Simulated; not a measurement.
# ZrC/GaN/ZrN: conductance against the thickness of the layer, part 6 of 6

Wanted: T(E), the conductance and its decay constant for ZrC/GaN/ZrN. The lower electrode is ZrC rock salt(111), the upper one ZrN rock salt(111); the barrier is GaN wurtzite(0001) (whole bilayers). In the first transport cell, after relaxation, the nearest pair of electrode and barrier is Zr–N at 2.65 Å, at a slant, at the lower face and Zr–N at 2.97 Å, along the normal, at the upper one. All share a net of side 3.33 Å, which strains the lower electrode by +0.0 %, the upper one by +2.4 % and the barrier by +3.4 %, against typed lattice constants near PBE's. The first steps treat the bulk electrodes alone.

PBE DFT, plane waves, PAW files (the session's first sound run).

So far, transmission at the Fermi level (a spin, zone mean): step 5 (transmission over a wide range of energy) 0.00251; step 6 (conductance, atomic planes in the barrier 4, gap between the electrodes 7.47 Å) 0.00871; step 7 (conductance, 38 atoms) 0.00385; step 8 (conductance on a fine mesh, atomic planes in the barrier 12, gap between the …) 8.8e-4. Also channels of the lower lead: step 5 0.333; step 7 0.273.

## (11) A repeat with changed settings, 38 atoms

This step: PBE DFT, plane waves, PAW files; ballistic transmission by layer matching between semi-infinite leads; changed: hamiltonian.hubbard = {"sites": [{"species": "Zr", "l": "d", "u_eff": 1.0}], "double_counting": "amf"}.

System of this step: ZrC/GaN/ZrN. The cell holds 38 atoms: 16 Zr, 7 C, 11 N and 4 Ga. Cell: a = 3.330 Å, b = 3.330 Å, c = 63.362 Å, α = 90.0°, β = 90.0°, γ = 120.0°. Regions: left electrode, 15 atoms (8 Zr and 7 C); barrier, 8 atoms (4 N and 4 Ga); right electrode, 15 atoms (8 Zr and 7 N). Vacuum lies along c.

This run repeats an earlier one, its twin (the spectrum run, 8 atomic planes between the electrodes), with two settings changed (hamiltonian.hubbard.sites, hamiltonian.hubbard.double_counting; files written aside). It is meant to test what a Hubbard term shifts. Where the input is shown as a difference, that is against the step before, not the twin.

Input file input.yaml:

```yaml
crystal:
  lattice:
    - [3.33, 0.0, 0.0]
    - [-1.665, 2.8838645946, 0.0]
    - [0.0, 0.0, 63.3616463489]
  atoms:
    - { symbol: Zr, position: [0.33333333, 0.66666667, 0.1104769273] }
    - { symbol: C, position: [0.66666667, 0.33333333, 0.1319302483] }
    - { symbol: Zr, position: [0.0, 0.0, 0.1533835692] }
    - { symbol: C, position: [0.33333333, 0.66666667, 0.1748368902] }
    - { symbol: Zr, position: [0.66666667, 0.33333333, 0.1962902111] }
    - { symbol: C, position: [0.0, 0.0, 0.2177435321] }
    - { symbol: Zr, position: [0.33333333, 0.66666667, 0.239196853] }
    - { symbol: C, position: [0.66666667, 0.33333333, 0.2606501739] }
    - { symbol: Zr, position: [0.0, 0.0, 0.2821034949] }
    - { symbol: C, position: [0.33333333, 0.66666667, 0.3035568158] }
    - { symbol: Zr, position: [0.66666667, 0.33333333, 0.3250101368] }
    - { symbol: C, position: [0.0, 0.0, 0.3464634577] }
    - { symbol: Zr, position: [0.33333333, 0.66666667, 0.3679167786] }
    - { symbol: C, position: [0.66666667, 0.33333333, 0.3893700996] }
    - { symbol: Zr, position: [0.0, 0.0, 0.405247467] }
    - { symbol: "N", position: [0.33333333, 0.66666667, 0.433920807] }
    - { symbol: Ga, position: [0.66666667, 0.33333333, 0.4456132029] }
    - { symbol: "N", position: [0.66666667, 0.33333333, 0.476343432] }
    - { symbol: Ga, position: [0.33333333, 0.66666667, 0.4864534342] }
    - { symbol: "N", position: [0.33333333, 0.66666667, 0.5172478528] }
    - { symbol: Ga, position: [0.66666667, 0.33333333, 0.5273835813] }
    - { symbol: "N", position: [0.66666667, 0.33333333, 0.5581391951] }
    - { symbol: Ga, position: [0.33333333, 0.66666667, 0.5690774415] }
    - { symbol: Zr, position: [0.66666667, 0.33333333, 0.6049914626] }
    - { symbol: "N", position: [0.0, 0.0, 0.6226410206] }
    - { symbol: Zr, position: [0.33333333, 0.66666667, 0.6431704092] }
    - { symbol: "N", position: [0.66666667, 0.33333333, 0.6636997978] }
    - { symbol: Zr, position: [0.0, 0.0, 0.6842291864] }
    - { symbol: "N", position: [0.33333333, 0.66666667, 0.7047585751] }
    - { symbol: Zr, position: [0.66666667, 0.33333333, 0.7252879637] }
    - { symbol: "N", position: [0.0, 0.0, 0.7458173523] }
    - { symbol: Zr, position: [0.33333333, 0.66666667, 0.7663467409] }
    - { symbol: "N", position: [0.66666667, 0.33333333, 0.7868761295] }
    - { symbol: Zr, position: [0.0, 0.0, 0.8074055182] }
    - { symbol: "N", position: [0.33333333, 0.66666667, 0.8279349068] }
    - { symbol: Zr, position: [0.66666667, 0.33333333, 0.8484642954] }
    - { symbol: "N", position: [0.0, 0.0, 0.868993684] }
    - { symbol: Zr, position: [0.33333333, 0.66666667, 0.8895230727] }
kpoints:
  mp_grid: { grid: [12, 12, 1] }
scf:
  occupations: { method: fermi_dirac, width: 0.1 }
  max_iter: 150
hamiltonian:
  xc: pbe
  hubbard: { sites: [{ species: Zr, l: d, u_eff: 1.0 }], double_counting: amf }
output:
  transmission:
    kmesh: [12, 12]
    e_range: [-2.5, 2.5]
    de: 0.1
    leads: [[6, 8], [30, 32]]
  dos: { projected: true, e_range: [-6, 5], de: 0.05 }
  write_potential: true
  write_density: true
  volumetric_format: npy
```

Launch:

```bash
$ dft run input.yaml --threads 4 --pin off --max-ram 10240MiB --backend cpu --events-out ev --progress --plain --runs-dir out
```

Numbers of over 12 decimals in the logs are rounded to 6 here.

Log:

```text
Zr: projections on atomic orbitals take those of the free atom [Ar 3d10] 4s2 4p6 4d2 5s2, of charge +0.00 (hamiltonian.pseudopotentials.projection_atoms); the dataset's partial waves leave at most 4.4e-6 of an orbital's norm unspanned inside its sphere
C: projections on atomic orbitals take those of the free atom [He] 2s2 2p2, of charge +0.00 (hamiltonian.pseudopotentials.projection_atoms); the dataset's partial waves leave at most 3.7e-9 of an orbital's norm unspanned inside its sphere
N: projections on atomic orbitals take those of the free atom [He] 2s2 2p3, of charge +0.00 (hamiltonian.pseudopotentials.projection_atoms); the dataset's partial waves leave at most 9.3e-9 of an orbital's norm unspanned inside its sphere
Ga: projections on atomic orbitals take those of the free atom [Ar] 3d10 4s2 4p1, of charge +0.00 (hamiltonian.pseudopotentials.projection_atoms); the dataset's partial waves leave at most 1.1e-6 of an orbital's norm unspanned inside its sphere
Engine: dft, x86_64-unknown-linux-gnu
Pseudopotentials: kind: paw
Pseudopotential: Zr, paw, valence charge 12, recommended cutoff 420 eV (normal), Zr.paw
Pseudopotential: C, paw, valence charge 4, recommended cutoff 420 eV (normal), C.paw
Pseudopotential: N, paw, valence charge 5, recommended cutoff 420 eV (normal), N.paw
Pseudopotential: Ga, paw, valence charge 13, recommended cutoff 420 eV (normal), Ga.paw
Functional definition: PBE
  parameter kappa = 0.804
  parameter beta = 0.066725
  exchange = pbe_x(kappa = kappa, mu = beta*pi^2/3)
  correlation = pbe_c(beta = beta)
Crystal: 38 atoms, lattice volume = 608.479 Å³
Basis set: ecut = 420 eV, 12067 PW (Γ)
Bands: 202, of which v1, the nominal top of the filled ones, is band 164 counted from 1 (163 counted from 0)
Symmetry: 6 space group operations
Space group: P3m1 (ITA 156), of the structure as read, at distance tolerance 8.5e-5 Å
k-points: 19 of 144 (time reversal used)
Non-local potential: Zr, projectors of the file, l = 0: 3, l = 1: 2, l = 2: 2, l = 3: 2
Non-local potential: C, projectors of the file, l = 0: 2, l = 1: 2, l = 2: 1
Non-local potential: N, projectors of the file, l = 0: 2, l = 1: 2, l = 2: 1
Non-local potential: Ga, projectors of the file, l = 0: 2, l = 1: 2, l = 2: 3, l = 3: 1
PAW form: soft (Blöchl's): semilocal exchange-correlation on the pseudo side does not see the compensation charge
PAW one-centre angular grid: Zr, 590 points (default); XC on 64 Gauss nodes
PAW one-centre angular grid: C, 110 points (default); XC on 64 Gauss nodes
PAW one-centre angular grid: N, 110 points (default); XC on 64 Gauss nodes
PAW one-centre angular grid: Ga, 590 points (default); XC on 64 Gauss nodes
Initial density: superposition of atomic densities (neutral atoms: chi_scale 0, normalization atom)
[...]
SCF iter  15: F=—  HF=-88091.481760 eV  |F-HF|=—  |Δ(HF+E_count)|=   6.75e-7  Δρ=3.22e-5  dr2=6.99e-6  ethr=7.95e-9  ⟨swp⟩=2.8  Hψ=5957  notcnv=0  defer=141
SCF iter  16: F=—  HF=-88091.481760 eV  |F-HF|=—  |Δ(HF+E_count)|=   7.20e-8  Δρ=1.78e-5  dr2=2.37e-6  ethr=2.14e-9  ⟨swp⟩=2.8  Hψ=6424  notcnv=0  defer=141
SCF iter  17: F=—  HF=-88091.481761 eV  |F-HF|=—  |Δ(HF+E_count)|=   3.58e-7  Δρ=7.88e-6  dr2=4.64e-7  ethr=7.26e-10  ⟨swp⟩=2.6  Hψ=6907  notcnv=0  defer=141
SCF iter  18: F=—  HF=-88091.481761 eV  |F-HF|=—  |Δ(HF+E_count)|=   4.93e-8  Δρ=4.73e-6  dr2=1.67e-7  ethr=1.42e-10  ⟨swp⟩=2.6  Hψ=6308  notcnv=0  defer=141
SCF iter  19: F=-88091.481761 eV  HF=-88091.481761 eV  |F-HF|=3.91e-8  |Δ(HF+E_count)|=   4.35e-8  Δρ=2.97e-6  dr2=6.94e-8  ethr=3.06e-11  ⟨swp⟩=24.6  Hψ=20067  notcnv=0
SCF 1 converged in 19 iterations: F = -88091.481761 eV  dr2 = 6.94e-8
[...]
WARN: The output density's exchange-correlation potential varies sharply where the density is thin. Do not read a vacuum level from v_tot or v_xc, or from such a field of the output density. On a cell that repeats whose density bears no net charge and no dipole along the vacuum's axis use v_es (v_loc + v_h of the components); under efield.dipole_correction with no amplitude use v_es + v_field, which holds any externa [...]
SCF converged after 19 iterations
Free energy (F): -88091.481761 eV
Harris-Foulkes:  -88091.481761 eV  (|F-HF|=3.91e-8)
Internal energy: -88091.041142 eV  (E = F + TS)
E sigma→0 (E₀):  -88091.261452 eV
Entropy (-TS):   -0.440618 eV (-11.595 meV/atom)
Fermi energy:    11.449772 eV
--- Per-component energies (eV) ---
  E_band       = -1954.474250
  E_kinetic    = 7855.886971
  E_local      = -452038.448772  (includes V_loc(G=0)·N_el)
  E_nonlocal   = 3648.684497
  E_hartree    = 223170.878780
  E_xc         = -3878.063868
  E_vxc        = -4569.086261  (∫ρ·V_xc dr)
  E_hubbard    = -0.119321  (on-site DFT+U / exact-exchange correction)
  E_vhub       = -0.238645  (the Hubbard potential's part of the band-sum identity)
  E_paw        = -57313.519959  (= ΣΔE_a)
  E_vpaw       = -3192.964175  (= ΣTr[D̂ρ^β])
  E_aug_tail   = 0.000932  (compensation charges beyond the density's cutoff)
  E_ewald      = 190463.659598
  E_smearing   = -0.440618  (= −TS)
  E_closure    = 0.000000  (closes the sum)
  Σ components = -88091.481761   (vs F -88091.481761, Δ=0.00e0)
DFT+U double counting: amf (around mean field; hamiltonian.hubbard.double_counting)
--- Band table (eV; the first three rows and the last of 19) ---
  k-point 0: bands = [... 160 lower, 11.1883, 11.4612, 11.5143, 11.5454, 11.6428, 11.6428, 11.6699, 11.6699, ... 34 higher]
  k-point 1: bands = [... 160 lower, 11.2520, 11.2824, 11.3522, 11.4238, 11.4491, 11.5774, 11.6535, 11.7859, ... 34 higher]
  k-point 2: bands = [... 160 lower, 11.0656, 11.0823, 11.3437, 11.4460, 11.5618, 11.7128, 11.7623, 11.7848, ... 34 higher]
  k-point 18: bands = [... 160 lower, 11.3878, 11.7907, 11.8245, 11.8651, 11.9740, 12.1166, 12.1336, 12.4839, ... 34 higher]
Occupation matrices written to <dir>
Error: transmission: the Hubbard projectors reach 11.9 Å along the current, further than the layers of crystal 0 that repeat its middle period. If it is a lead, lay that much of it and a period more on either side. If it is a film or a barrier, name the leads in `output.transmission.leads`
```

It took 3.1 min on 4 threads of Intel Xeon Platinum 8488C (Sapphire Rapids), shared host; peak memory 5.5 GiB.

The run ended with an error after its SCF cycle had converged; no result of it is taken.

The program's message: “Error: transmission: the Hubbard projectors reach 11.9 Å along the current, further than the layers of crystal 0 that repeat its middle period. If it is a lead, lay that much of it and a period more o …”

## (12) The same cell, other settings, 34 atoms

This step: PBE DFT, plane waves, PAW files; ballistic transmission by layer matching between semi-infinite leads; changed: magnetization = null, crystal.atoms[0].spin = 2.0.

System of this step: ZrC/GaN/ZrN. The cell holds 34 atoms: 16 Zr, 7 C, 9 N and 2 Ga. Its edges and angles: a = 3.330 Å, b = 3.330 Å, c = 58.179 Å, α = 90.0°, β = 90.0°, γ = 120.0°. Regions: left electrode, 15 atoms (8 Zr and 7 C); barrier, 4 atoms (2 N and 2 Ga); right electrode, 15 atoms (8 Zr and 7 N). Vacuum lies along c.

This run repeats an earlier one, its twin (the conductance run, 4 atomic planes between the electrodes), with one setting changed (starting moments or atoms; files written aside). The setting was drawn as a possible misstep, on purpose. Where the input is shown as a difference, that is against the step before, not the twin.

Input file input.yaml:

```yaml
crystal:
  lattice:
    - [3.33, 0.0, 0.0]
    - [-1.665, 2.8838645946, 0.0]
    - [0.0, 0.0, 58.1789321337]
  atoms:
    - { symbol: Zr, position: [0.33333333, 0.66666667, 0.1203184683], spin: 2.0 }
    - { symbol: C, position: [0.66666667, 0.33333333, 0.1436829008] }
    - { symbol: Zr, position: [0.0, 0.0, 0.1670473333] }
    - { symbol: C, position: [0.33333333, 0.66666667, 0.1904117659] }
    - { symbol: Zr, position: [0.66666667, 0.33333333, 0.2137761984] }
    - { symbol: C, position: [0.0, 0.0, 0.2371406309] }
    - { symbol: Zr, position: [0.33333333, 0.66666667, 0.2605050635] }
    - { symbol: C, position: [0.66666667, 0.33333333, 0.283869496] }
    - { symbol: Zr, position: [0.0, 0.0, 0.3072339285] }
    - { symbol: C, position: [0.33333333, 0.66666667, 0.330598361] }
    - { symbol: Zr, position: [0.66666667, 0.33333333, 0.3539627936] }
    - { symbol: C, position: [0.0, 0.0, 0.3773272261] }
    - { symbol: Zr, position: [0.33333333, 0.66666667, 0.4006916586] }
    - { symbol: C, position: [0.66666667, 0.33333333, 0.4240560912] }
    - { symbol: Zr, position: [0.0, 0.0, 0.4413478513] }
    - { symbol: "N", position: [0.33333333, 0.66666667, 0.4725754789] }
    - { symbol: Ga, position: [0.66666667, 0.33333333, 0.4853094606] }
    - { symbol: "N", position: [0.66666667, 0.33333333, 0.5187772097] }
    - { symbol: Ga, position: [0.33333333, 0.66666667, 0.5306898605] }
    - { symbol: Zr, position: [0.66666667, 0.33333333, 0.5698031859] }
    - { symbol: "N", position: [0.0, 0.0, 0.5890250074] }
    - { symbol: Zr, position: [0.33333333, 0.66666667, 0.6113832016] }
    - { symbol: "N", position: [0.66666667, 0.33333333, 0.6337413958] }
    - { symbol: Zr, position: [0.0, 0.0, 0.65609959] }
    - { symbol: "N", position: [0.33333333, 0.66666667, 0.6784577841] }
    - { symbol: Zr, position: [0.66666667, 0.33333333, 0.7008159783] }
    - { symbol: "N", position: [0.0, 0.0, 0.7231741725] }
    - { symbol: Zr, position: [0.33333333, 0.66666667, 0.7455323667] }
    - { symbol: "N", position: [0.66666667, 0.33333333, 0.7678905608] }
    - { symbol: Zr, position: [0.0, 0.0, 0.790248755] }
    - { symbol: "N", position: [0.33333333, 0.66666667, 0.8126069492] }
    - { symbol: Zr, position: [0.66666667, 0.33333333, 0.8349651434] }
    - { symbol: "N", position: [0.0, 0.0, 0.8573233376] }
    - { symbol: Zr, position: [0.33333333, 0.66666667, 0.8796815317] }
kpoints:
  mp_grid: { grid: [12, 12, 1] }
scf:
  occupations: { method: fermi_dirac, width: 0.1 }
  max_iter: 150
hamiltonian:
  xc: pbe
output:
  transmission:
    kmesh: [30, 30]
    e_range: [-0.26, 0.27]
    de: 0.0375
    leads: [[6, 8], [26, 28]]
```

Log:

```text
Error: inconsistent input (magnetization.spin_polarized): false but per-atom `spin:`, `per_species`, `initial_magnetization`, `magnetic_field`, or `spin_locking` is set
```

Run time: 0.02 s. Hardware: 4 threads; peak memory 0.052 GiB.

The program refused the input before any cycle.

The program's message: “Error: inconsistent input (magnetization.spin_polarized): false but per-atom `spin:`, `per_species`, `initial_magnetization`, `magnetic_field`, or `spin_locking` is set”

The change that led to it: crystal.atoms[0].spin = 2.0.

## (13) What came out

| Quantity | Value |
| --- | --- |
| 1/G at 7.47 Å gap | 0.114 Ω um² |
| 1/G at 17.8 Å gap | 1.54 Ω um² |
| decay constant β | 0.25 Å⁻¹ |

A fit of ln G against d gives β = 0.25 Å⁻¹, and step by step the slopes are 0.21 and 0.30 Å⁻¹. They differ by more than a fifth, so the fit is an average; how much of this is a real bend and how much error of the runs wasn't traced. At the Fermi level the layers of the barrier in the wide-window run (8 planes) hold from 0.011 to 0.19 states an eV and atom. The program's largest error estimate on these conductances is 126 %, from the mesh across the current, in the run that gave 6.5e11 S/m², so that value may be off by a large factor, and what is derived from it shares the doubt. In 3 of these 3 runs a lead's potential steps by more than 25 meV, which the program flags as too much. No spin-orbit coupling, phonons, disorder or image charges enter; the interfaces are ordered, one cell wide and lattice-matched by strain. Semilocal gaps are too small, which can bring a band edge of the barrier nearer to the Fermi level than it is.

[Logs are printed without paths, hosts, clocks, repeated set-up lines and the standing remarks that a program may print on its own settings, such as how far it seeks lower states.]

[Hosts, paths, dates, database ids (printed as entryN), source tags and the programs' standing remarks are cut or masked in the printed files.]
